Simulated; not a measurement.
# Thickness series of a Ti/LiH/Ti junction, part 2 of 3

Aim: the conductance of Ti/LiH/Ti junctions as the barrier thickens. Both electrodes are Ti hcp(0001); the barrier is LiH rock salt(111) (Li and Li faces). In the first transport cell, after relaxation, the nearest pair of electrode and barrier is Ti–Li at 3.16 Å, at a slant, at the lower face and Ti–Li at 3.17 Å, at a slant, at the upper one. All share a net of side 2.93 Å, which strains the lower electrode by +0.0 % and the barrier by +3.3 %, against typed lattice constants near PBE's. The first steps treat the bulk electrodes alone.

PBE DFT, plane waves, PAW files (the session's first sound run).

So far, transmission at the Fermi level (a spin, zone mean): step 4 (transmission over a wide range of energy) 2.2e-4. Also channels of the lower lead: step 4 0.593.

### 5. Conductance, atomic planes in the barrier 5, gap between the electrodes 10.04 Å

System of this step: Ti/LiH/Ti. The cell holds 27 atoms: 22 Ti, 3 Li and 2 H. Cell: a = 2.930 Å, b = 2.930 Å, c = 70.490 Å, α = 90.0°, β = 90.0°, γ = 120.0°. Regions: left electrode, 11 atoms (11 Ti); barrier, 5 atoms (3 Li and 2 H); right electrode, 11 atoms (11 Ti). Vacuum lies along c.

The conductance needs T(E) within ten thermal energies of the Fermi level, on steps under 1.5 kT, and a finer mesh (36×36), since the current can rest on few wavevectors.

input.yaml

```yaml
crystal:
  lattice:
    - [2.93, 0.0, 0.0]
    - [-1.465, 2.5374544331, 0.0]
    - [0.0, 0.0, 70.4900795089]
  atoms:
    - { symbol: Ti, position: [0.0, 0.0, 0.0993047539] }
    - { symbol: Ti, position: [0.33333333, 0.66666667, 0.1324079731] }
    - { symbol: Ti, position: [0.0, 0.0, 0.1655111924] }
    - { symbol: Ti, position: [0.33333333, 0.66666667, 0.1986144116] }
    - { symbol: Ti, position: [0.0, 0.0, 0.2317176308] }
    - { symbol: Ti, position: [0.33333333, 0.66666667, 0.26482085] }
    - { symbol: Ti, position: [0.0, 0.0, 0.2979240692] }
    - { symbol: Ti, position: [0.33333333, 0.66666667, 0.3310272884] }
[... 15 atom lines left out ...]
    - { symbol: Ti, position: [0.33333333, 0.66666667, 0.8013855884] }
    - { symbol: Ti, position: [0.0, 0.0, 0.8344888076] }
    - { symbol: Ti, position: [0.33333333, 0.66666667, 0.8675920269] }
    - { symbol: Ti, position: [0.0, 0.0, 0.9006952461] }
kpoints:
  mp_grid: { grid: [12, 12, 1] }
scf:
  occupations: { method: fermi_dirac, width: 0.1 }
  max_iter: 150
hamiltonian:
  xc: pbe
output:
  transmission:
    kmesh: [36, 36]
    e_range: [-0.26, 0.27]
    de: 0.0375
    leads: [[4, 6], [21, 23]]
```

Started as:

```sh
$ dft run input.yaml --threads 4 --pin off --max-ram 10240MiB --backend cpu --events-out ev --progress --plain --runs-dir out
```

Run time: 3.2 min. Hardware: 4 threads of Arm Neoverse V2, shared host; peak memory 2.5 GiB; 11 min of CPU time.

This step gave:

```
free energy                                         : -55637.9481 eV
Fermi energy                                        : 9.267 eV
transmission at the Fermi level (a spin, zone mean) : 0.007838
channels of the lower lead                          : 0.6667
channels of the upper lead                          : 0.6667
potential step in the lower lead                    : 13.8 meV
ballistic conductance of the lower lead             : 6.80e14 S/m²
potential step in the upper lead                    : 13.8 meV
ballistic conductance of the upper lead             : 6.80e14 S/m²
junction conductance                                : 8.80e12 S/m²
error estimates by source, in the log's order       : 0.9, 3.7, 15.7, 44.7, 30.8 %
resistance-area product beyond the leads            : 0.1122 Ω um²
```

One spin. Transmission, zone mean against energy, zero at the Fermi level:

| energy (eV) | transmission, zone mean |
| --- | --- |
| -0.260 | 0.00294 |
| -0.223 | 0.00301 |
| -0.185 | 0.00354 |
| -0.147 | 0.00384 |
| -0.110 | 0.00418 |
| -0.072 | 0.00458 |
| -0.035 | 0.00574 |
| 0.003 | 0.00784 |
| 0.040 | 0.0112 |
| 0.077 | 0.0161 |
| 0.115 | 0.0128 |
| 0.152 | 0.00918 |
| 0.190 | 0.00837 |
| 0.228 | 0.00585 |
| 0.265 | 0.00746 |

One spin. Open channels, zone mean, lower lead = upper lead against energy, zero at the Fermi level:

| energy (eV) | open channels, zone mean, lower lead = upper lead |
| --- | --- |
| -0.260 | 0.486 |
| -0.223 | 0.514 |
| -0.185 | 0.573 |
| -0.147 | 0.605 |
| -0.110 | 0.573 |
| -0.072 | 0.596 |
| -0.035 | 0.637 |
| 0.003 | 0.667 |
| 0.040 | 0.681 |
| 0.077 | 0.699 |
| 0.115 | 0.755 |
| 0.152 | 0.843 |
| 0.190 | 0.940 |
| 0.228 | 0.991 |
| 0.265 | 1.05 |

Transmission over k1 and k2. At 0.0025 eV from the Fermi level.

Ten even steps from '_' (0.000) to '@' (0.127), each cell a mean:
```
________________________________________________::==::____..----..______
________________________________________________--====++----##++--::____
________________________________________________::++--__++==++____==++__
__________________________________________________..--++##--____@@**--..
________________________________________________________..==%%__@@--____
__________________________________________________________..**--__##::__
____________________________________________________________..++----**..
________________________________________________________________......__
________________________________________________________________________
________________________________________________________________________
________________________________________________________________________
________________________________________________________________________
________________________________________________________________________
________________________________________________________________________
__..==------____________________________________________________________
__..++++..++==__________________________________________________________
____..++**__@@..________________________________________________________
__..::==@@__..++==--..__________________________________________________
__..****==__....==--++++________________________________________________
____::--::--@@**##==------______________________________________________
________--++==..__::--++--______________________________________________
______________________..________________________________________________
```
Columns: k1 (b1) from -0.5 to 0.472; rows upwards: k2 (b2) from -0.5 to 0.472.

G = 8.8e12 S/m² (1/G = 0.114 Ω µm²). The largest error estimate is 45 %, from the leads' potential steps. In the worse lead the potential repeats within 14 meV, which the program lets pass, though it still puts 45 % of error on the junction's conductance through them. By hand, Landauer's formula with T at one energy: G = (e²/h) ΣT / A = 3.874e-5 S × 0.0157 / 7.435 Å² = 8.2e12 S/m², with T summed over both spins. The printed value averages T over the Fermi window and is 1.1 times this.

### 6. Conductance on a fine mesh, atomic planes in the barrier 7, gap between the electrodes 12.35 Å

System of this step: Ti/LiH/Ti. The cell holds 29 atoms: 22 Ti, 4 Li and 3 H. Cell: a = 2.930 Å, b = 2.930 Å, c = 72.801 Å, α = 90.0°, β = 90.0°, γ = 120.0°. Regions: left electrode, 11 atoms (11 Ti); barrier, 7 atoms (4 Li and 3 H); right electrode, 11 atoms (11 Ti). Vacuum lies along c.

Barrier layers are added or taken out in the middle, and the relaxed faces stay.

input.yaml

```yaml
crystal:
  lattice:
    - [2.93, 0.0, 0.0]
    - [-1.465, 2.5374544331, 0.0]
    - [0.0, 0.0, 72.800624618]
  atoms:
    - { symbol: Ti, position: [0.0, 0.0, 0.0961530212] }
    - { symbol: Ti, position: [0.33333333, 0.66666667, 0.1282056109] }
    - { symbol: Ti, position: [0.0, 0.0, 0.1602582007] }
    - { symbol: Ti, position: [0.33333333, 0.66666667, 0.1923107904] }
    - { symbol: Ti, position: [0.0, 0.0, 0.2243633802] }
    - { symbol: Ti, position: [0.33333333, 0.66666667, 0.2564159699] }
    - { symbol: Ti, position: [0.0, 0.0, 0.2884685597] }
    - { symbol: Ti, position: [0.33333333, 0.66666667, 0.3205211494] }
[... 17 atom lines left out ...]
    - { symbol: Ti, position: [0.0, 0.0, 0.8076892096] }
    - { symbol: Ti, position: [0.66666667, 0.33333333, 0.8397417993] }
    - { symbol: Ti, position: [0.0, 0.0, 0.8717943891] }
    - { symbol: Ti, position: [0.66666667, 0.33333333, 0.9038469788] }
kpoints:
  mp_grid: { grid: [12, 12, 1] }
scf:
  occupations: { method: fermi_dirac, width: 0.1 }
  max_iter: 150
hamiltonian:
  xc: pbe
output:
  transmission:
    kmesh: [36, 36]
    e_range: [-0.26, 0.27]
    de: 0.0375
    leads: [[4, 6], [23, 25]]
```

It took 3.7 min on 4 threads; peak memory 2.6 GiB.

Numbers from this step:

```yaml
free_energy: -55859.3247 eV
fermi_energy: 9.064 eV
transmission_at_the_fermi_level_a_spin_zone_mean: 0.001039
junction_conductance: 1.29e12 S/m²
error_estimates_by_source_in_the_log_s_order: 0.1, 17.6, 18.8, 43, 51.9 %
resistance_area_product_beyond_the_leads: 0.7757 Ω um²
```

One spin. Table of transmission, zone mean by energy, zero at the Fermi level:

| energy (eV) | transmission, zone mean |
| --- | --- |
| -0.260 | 3.3e-4 |
| -0.223 | 3.2e-4 |
| -0.185 | 4.0e-4 |
| -0.147 | 4.1e-4 |
| -0.110 | 4.5e-4 |
| -0.072 | 5.3e-4 |
| -0.035 | 7.1e-4 |
| 0.003 | 0.00104 |
| 0.040 | 0.00154 |
| 0.077 | 0.00318 |
| 0.115 | 0.00291 |
| 0.152 | 0.00219 |
| 0.190 | 0.00180 |
| 0.228 | 0.00147 |
| 0.265 | 0.00183 |

One spin. Open channels, zone mean, lower lead = upper lead against energy, zero at the Fermi level:

(Unchanged from step 5.)

Transmission over k1 and k2. At 0.0025 eV from the Fermi level.

Values in units of 1e-2, 12 rows by 16 columns, each cell a mean:
```
0.0 0.0 0.0 0.0 0.0 0.0 0.0 0.0 0.0 0.0 0.3 1.0 0.2 0.6 0.7 0.0
0.0 0.0 0.0 0.0 0.0 0.0 0.0 0.0 0.0 0.0 0.2 0.9 0.4 0.1 0.5 0.8
0.0 0.0 0.0 0.0 0.0 0.0 0.0 0.0 0.0 0.0 0.0 0.0 0.1 0.3 0.3 0.1
0.0 0.0 0.0 0.0 0.0 0.1 0.0 0.0 0.1 0.0 0.0 0.0 0.0 0.5 1.0 0.9
0.0 0.0 0.0 0.0 0.0 0.0 0.1 0.1 0.1 0.0 0.0 0.0 0.0 0.0 0.0 0.0
0.0 0.0 0.0 0.0 0.0 0.1 0.1 0.0 0.0 0.1 0.0 0.0 0.0 0.0 0.0 0.0
0.0 0.0 0.0 0.0 0.0 0.0 0.0 0.1 0.0 0.1 0.1 0.0 0.0 0.0 0.0 0.0
0.1 0.4 0.1 0.0 0.0 0.0 0.0 0.0 0.0 0.1 0.0 0.1 0.0 0.0 0.0 0.0
0.2 0.9 0.9 0.1 0.0 0.0 0.0 0.0 0.1 0.0 0.0 0.0 0.0 0.0 0.0 0.0
0.1 0.4 0.2 0.2 0.3 0.1 0.0 0.0 0.0 0.0 0.0 0.0 0.0 0.0 0.0 0.0
0.2 1.0 0.5 0.2 0.7 0.9 0.0 0.0 0.0 0.0 0.0 0.0 0.0 0.0 0.0 0.0
0.0 0.1 0.6 0.1 0.3 0.5 0.0 0.0 0.0 0.0 0.0 0.0 0.0 0.0 0.0 0.0
```
Columns: k1 (b1) from -0.5 to 0.472; rows upwards: k2 (b2) from -0.5 to 0.472.

G = 1.3e12 S/m² (1/G = 0.777 Ω µm²), 0.15 times the step before of this kind. The largest error estimate is 52 %, from the leads' distance from neutrality. In the worse lead the potential repeats within 14 meV, which the program lets pass, though it still puts 43 % of error on the junction's conductance through them.

### 7. Conductance, 31 atoms

System of this step: Ti/LiH/Ti. The cell holds 31 atoms: 22 Ti, 5 Li and 4 H. Its edges and angles: a = 2.930 Å, b = 2.930 Å, c = 75.111 Å, α = 90.0°, β = 90.0°, γ = 120.0°. Regions: left electrode, 11 atoms (11 Ti); barrier, 9 atoms (5 Li and 4 H); right electrode, 11 atoms (11 Ti). Vacuum lies along c.

input.yaml

```yaml
crystal:
  lattice:
    - [2.93, 0.0, 0.0]
    - [-1.465, 2.5374544331, 0.0]
    - [0.0, 0.0, 75.1111697271]
  atoms:
    - { symbol: Ti, position: [0.0, 0.0, 0.0931951935] }
    - { symbol: Ti, position: [0.33333333, 0.66666667, 0.1242617921] }
    - { symbol: Ti, position: [0.0, 0.0, 0.1553283906] }
    - { symbol: Ti, position: [0.33333333, 0.66666667, 0.1863949891] }
    - { symbol: Ti, position: [0.0, 0.0, 0.2174615876] }
    - { symbol: Ti, position: [0.33333333, 0.66666667, 0.2485281862] }
    - { symbol: Ti, position: [0.0, 0.0, 0.2795947847] }
    - { symbol: Ti, position: [0.33333333, 0.66666667, 0.3106613832] }
[... 19 atom lines left out ...]
    - { symbol: Ti, position: [0.66666667, 0.33333333, 0.8136050109] }
    - { symbol: Ti, position: [0.33333333, 0.66666667, 0.8446716094] }
    - { symbol: Ti, position: [0.66666667, 0.33333333, 0.8757382079] }
    - { symbol: Ti, position: [0.33333333, 0.66666667, 0.9068048065] }
kpoints:
  mp_grid: { grid: [12, 12, 1] }
scf:
  occupations: { method: fermi_dirac, width: 0.1 }
  max_iter: 150
hamiltonian:
  xc: pbe
output:
  transmission:
    kmesh: [36, 36]
    e_range: [-0.26, 0.27]
    de: 0.0375
    leads: [[4, 6], [25, 27]]
```

Elapsed: 4 min, on 4 threads; peak memory 2.7 GiB; 14 min of CPU time.

G = 2.5e11 S/m² (1/G = 4.04 Ω µm²), 0.19 times the step before of this kind. The largest error estimate is 116 %, from the leads' potential steps. In the worse lead the potential repeats within 53 meV, which the program flags as too much for a lead, so G carries that doubt.

### 8. Conductance, atomic planes in the barrier 11, gap between the electrodes 16.97 Å

System of this step: Ti/LiH/Ti. The cell holds 33 atoms: 22 Ti, 6 Li and 5 H. Cell: a = 2.930 Å, b = 2.930 Å, c = 77.422 Å, α = 90.0°, β = 90.0°, γ = 120.0°. Regions: left electrode, 11 atoms (11 Ti); barrier, 11 atoms (6 Li and 5 H); right electrode, 11 atoms (11 Ti). Vacuum lies along c.

input.yaml

```yaml
crystal:
  lattice:
    - [2.93, 0.0, 0.0]
    - [-1.465, 2.5374544331, 0.0]
    - [0.0, 0.0, 77.4217148362]
  atoms:
    - { symbol: Ti, position: [0.0, 0.0, 0.0904139106] }
    - { symbol: Ti, position: [0.33333333, 0.66666667, 0.120553369] }
    - { symbol: Ti, position: [0.0, 0.0, 0.1506928274] }
    - { symbol: Ti, position: [0.33333333, 0.66666667, 0.1808322858] }
    - { symbol: Ti, position: [0.0, 0.0, 0.2109717442] }
    - { symbol: Ti, position: [0.33333333, 0.66666667, 0.2411112026] }
    - { symbol: Ti, position: [0.0, 0.0, 0.271250661] }
    - { symbol: Ti, position: [0.33333333, 0.66666667, 0.3013901194] }
[... 21 atom lines left out ...]
    - { symbol: Ti, position: [0.33333333, 0.66666667, 0.8191677142] }
    - { symbol: Ti, position: [0.0, 0.0, 0.8493071726] }
    - { symbol: Ti, position: [0.33333333, 0.66666667, 0.879446631] }
    - { symbol: Ti, position: [0.0, 0.0, 0.9095860894] }
kpoints:
  mp_grid: { grid: [12, 12, 1] }
scf:
  occupations: { method: fermi_dirac, width: 0.1 }
  max_iter: 150
hamiltonian:
  xc: pbe
output:
  transmission:
    kmesh: [36, 36]
    e_range: [-0.26, 0.27]
    de: 0.0375
    leads: [[4, 6], [27, 29]]
```

It took 3.8 min on 4 threads; peak memory 2.9 GiB; 14 min of CPU time.

One spin. Transmission, zone mean against energy, zero at the Fermi level:

| energy (eV) | transmission, zone mean |
| --- | --- |
| -0.260 | 8.4e-6 |
| -0.223 | 7.9e-6 |
| -0.185 | 1.0e-5 |
| -0.147 | 1.1e-5 |
| -0.110 | 1.2e-5 |
| -0.072 | 1.5e-5 |
| -0.035 | 2.4e-5 |
| 0.003 | 3.9e-5 |
| 0.040 | 6.0e-5 |
| 0.077 | 1.1e-4 |
| 0.115 | 1.4e-4 |
| 0.152 | 1.4e-4 |
| 0.190 | 1.3e-4 |
| 0.228 | 1.1e-4 |
| 0.265 | 1.3e-4 |

G = 4.7e10 S/m² (1/G = 21.4 Ω µm²), 0.19 times the step before of this kind. Apart from band edges and resonances, the largest error estimate is 57 %, from the leads' distance from neutrality. For edges and narrow resonances that could lie between the energies solved the program puts 174 %, while dropping every other energy moves G by 0.7 %. In the worse lead the potential repeats within 14 meV, which the program lets pass, though it still puts 43 % of error on the junction's conductance through them.

### 9. Conductance on a fine mesh, atomic planes in the barrier 13, gap between the electrodes 19.28 Å

System of this step: Ti/LiH/Ti. The cell holds 35 atoms: 22 Ti, 7 Li and 6 H. Its edges and angles: a = 2.930 Å, b = 2.930 Å, c = 79.732 Å, α = 90.0°, β = 90.0°, γ = 120.0°. Regions: left electrode, 11 atoms (11 Ti); barrier, 13 atoms (7 Li and 6 H); right electrode, 11 atoms (11 Ti). Vacuum lies along c.

input.yaml

```yaml
crystal:
  lattice:
    - [2.93, 0.0, 0.0]
    - [-1.465, 2.5374544331, 0.0]
    - [0.0, 0.0, 79.7322599453]
  atoms:
    - { symbol: Ti, position: [0.0, 0.0, 0.087793824] }
    - { symbol: Ti, position: [0.33333333, 0.66666667, 0.1170598772] }
    - { symbol: Ti, position: [0.0, 0.0, 0.1463259303] }
    - { symbol: Ti, position: [0.33333333, 0.66666667, 0.1755919834] }
    - { symbol: Ti, position: [0.0, 0.0, 0.2048580365] }
    - { symbol: Ti, position: [0.33333333, 0.66666667, 0.2341240896] }
    - { symbol: Ti, position: [0.0, 0.0, 0.2633901427] }
    - { symbol: Ti, position: [0.33333333, 0.66666667, 0.2926561958] }
[... 23 atom lines left out ...]
    - { symbol: Ti, position: [0.0, 0.0, 0.8244080166] }
    - { symbol: Ti, position: [0.66666667, 0.33333333, 0.8536740697] }
    - { symbol: Ti, position: [0.0, 0.0, 0.8829401228] }
    - { symbol: Ti, position: [0.66666667, 0.33333333, 0.912206176] }
kpoints:
  mp_grid: { grid: [12, 12, 1] }
scf:
  occupations: { method: fermi_dirac, width: 0.1 }
  max_iter: 150
hamiltonian:
  xc: pbe
output:
  transmission:
    kmesh: [36, 36]
    e_range: [-0.26, 0.27]
    de: 0.0375
    leads: [[4, 6], [29, 31]]
```

Run time: 4.3 min. Hardware: 4 threads; peak memory 3 GiB; 15 min of CPU time.

One spin. Transmission, zone mean against energy, zero at the Fermi level:

| energy (eV) | transmission, zone mean |
| --- | --- |
| -0.260 | 1.5e-6 |
| -0.223 | 1.3e-6 |
| -0.185 | 1.8e-6 |
| -0.147 | 1.9e-6 |
| -0.110 | 2.1e-6 |
| -0.072 | 2.6e-6 |
| -0.035 | 4.5e-6 |
| 0.003 | 7.9e-6 |
| 0.040 | 1.3e-5 |
| 0.077 | 2.3e-5 |
| 0.115 | 3.1e-5 |
| 0.152 | 3.5e-5 |
| 0.190 | 3.5e-5 |
| 0.228 | 3.3e-5 |
| 0.265 | 3.4e-5 |

G = 9.4e9 S/m² (1/G = 106 Ω µm²), 0.20 times the step before of this kind. Apart from band edges and resonances, the largest error estimate is 59 %, from the leads' distance from neutrality. For edges and narrow resonances that could lie between the energies solved the program puts 409 %, while dropping every other energy moves G by 1 %. In the worse lead the potential repeats within 14 meV, which the program lets pass, though it still puts 43 % of error on the junction's conductance through them.

### 10. Side by side

Times are for 4 threads of Arm Neoverse V2, shared host. The runs compared:

| no. | gap between the electrodes (Å) | junction conductance (S/m²) | resistance-area product beyond the leads (Ω um²) | time | memory (GiB) |
| --- | --- | --- | --- | --- | --- |
| 1 | 10.04 | 8.80e12 | 0.1122 | 3.2 min | 2.5 |
| 2 | 12.35 | 1.29e12 | 0.7757 | 3.7 min | 2.6 |
| 3 | 14.66 | 2.48e11 | 4.038 | 4 min | 2.7 |
| 4 | 16.97 | 4.67e10 | 21.41 | 3.8 min | 2.9 |
| 5 | 19.28 | 9.45e9 | 105.8 | 4.3 min | 3.0 |

The runs together. Table of transmission, zone mean by energy, zero at the Fermi level:

| energy (eV) | 10.04 | 12.35 | 14.66 | 16.97 | 19.28 |
| --- | --- | --- | --- | --- | --- |
| -0.260 | 0.00294 | 3.3e-4 | 4.9e-5 | 8.4e-6 | 1.5e-6 |
| -0.223 | 0.00301 | 3.2e-4 | 4.7e-5 | 7.9e-6 | 1.3e-6 |
| -0.185 | 0.00354 | 4.0e-4 | 6.2e-5 | 1.0e-5 | 1.8e-6 |
| -0.147 | 0.00384 | 4.1e-4 | 6.4e-5 | 1.1e-5 | 1.9e-6 |
| -0.110 | 0.00418 | 4.5e-4 | 7.2e-5 | 1.2e-5 | 2.1e-6 |
| -0.072 | 0.00458 | 5.3e-4 | 8.7e-5 | 1.5e-5 | 2.6e-6 |
| -0.035 | 0.00574 | 7.1e-4 | 1.3e-4 | 2.4e-5 | 4.5e-6 |
| 0.003 | 0.00784 | 0.00104 | 2.0e-4 | 3.9e-5 | 7.9e-6 |
| 0.040 | 0.0112 | 0.00154 | 3.0e-4 | 6.0e-5 | 1.3e-5 |
| 0.077 | 0.0161 | 0.00318 | 6.0e-4 | 1.1e-4 | 2.3e-5 |
| 0.115 | 0.0128 | 0.00291 | 6.4e-4 | 1.4e-4 | 3.1e-5 |
| 0.152 | 0.00918 | 0.00219 | 5.4e-4 | 1.4e-4 | 3.5e-5 |
| 0.190 | 0.00837 | 0.00180 | 4.7e-4 | 1.3e-4 | 3.5e-5 |
| 0.228 | 0.00585 | 0.00147 | 4.0e-4 | 1.1e-4 | 3.3e-5 |
| 0.265 | 0.00746 | 0.00183 | 3.6e-4 | 1.3e-4 | 3.4e-5 |

### 11. Fit against thickness

This step: Fit of the logarithm of the conductance against the barrier's thickness, from PBE DFT, plane waves, PAW files.

No new run: the logarithm is fitted against the thickness.

This step gave:

```yaml
decay_constant_of_the_conductance: 0.74 Å⁻¹
r_m_s_misfit_of_ln_g: 0.08
```

From the end points alone, β = ln(8.8e+12 / 9.45e+09) / 9.24 Å = 6.84 / 9.24 Å = 0.74 Å⁻¹. One end point carries an error estimate of 59 %; a factor of 1.6 on it would move β by 0.05 Å⁻¹.

[end of part 2 of 3]

[Logs are printed without paths, hosts, clocks, repeated set-up lines and the standing remarks that a program may print on its own settings, such as how far it seeks lower states.]

[Hosts, paths, dates, database ids (printed as entryN), source tags and the programs' standing remarks are cut or masked in the printed files.]
